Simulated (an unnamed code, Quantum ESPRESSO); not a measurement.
# 1T-HfS2, 2 layers, AA stacking against a metal electrode: the electrode's level over the Fermi level at a withheld member of a series

**Set-up.** Quantum ESPRESSO 7.5, PBE, GBRV ultrasoft. The slab is relaxed neutral under PBE-D3(BJ), then held. ESM with bc3: vacuum below and a metal electrode about 6 Å above the top atoms. Fermi-Dirac smearing of 0.004 Ry and a dense mesh. Charges are set per cell from the starting area. The series steps the charge of the slab (positive: electrons removed).

| charge of the slab | electrode's level over the Fermi level (eV) |
| --- | --- |
| 1 ×10¹³ e/cm² | 7.366 |
| 2 ×10¹³ e/cm² | 8.438 |
| 3 ×10¹³ e/cm² | 9.493 |
| 4.5 ×10¹³ e/cm² | 11.064 |
| 6 ×10¹³ e/cm² | 12.628 |
| 8 ×10¹³ e/cm² | 14.710 |

To predict: What is the electrode's level over the Fermi level at 7 ×10¹³ e/cm²?

**Worked estimate.** The rows at 6 ×10¹³ e/cm² and 8 ×10¹³ e/cm² give a slope of (14.710 − (12.628))/(8 − (6)) = 1.041, so a straight line gives 13.669 eV. A parabola through these and the row at 4.5 ×10¹³ e/cm² gives 13.669 eV.

**Check.** 13.669 eV. The line misses by 0.000 and the parabola by 0.000 eV. Both misses are under 5 % of the step from the nearer row.

**Limits.** Vacuum fills the gap; ions don't answer the charge; added electrons can spill towards the electrode at the most negative charges. Charges count on the starting cell, which the relaxation changed by some per cent. Members without a usable value, or on the other side of zero field or charge, are not listed.

Measured cost of this study's runs, whether or not they are used above (Quantum ESPRESSO's pw.x, SCF, PBE, HfS2, 6 atoms, k-mesh 24×24×1, cutoff 40 Ry): 10 runs, 4.8 to 6.3 min each, on 4 MPI ranks of Arm Neoverse V1, shared host.
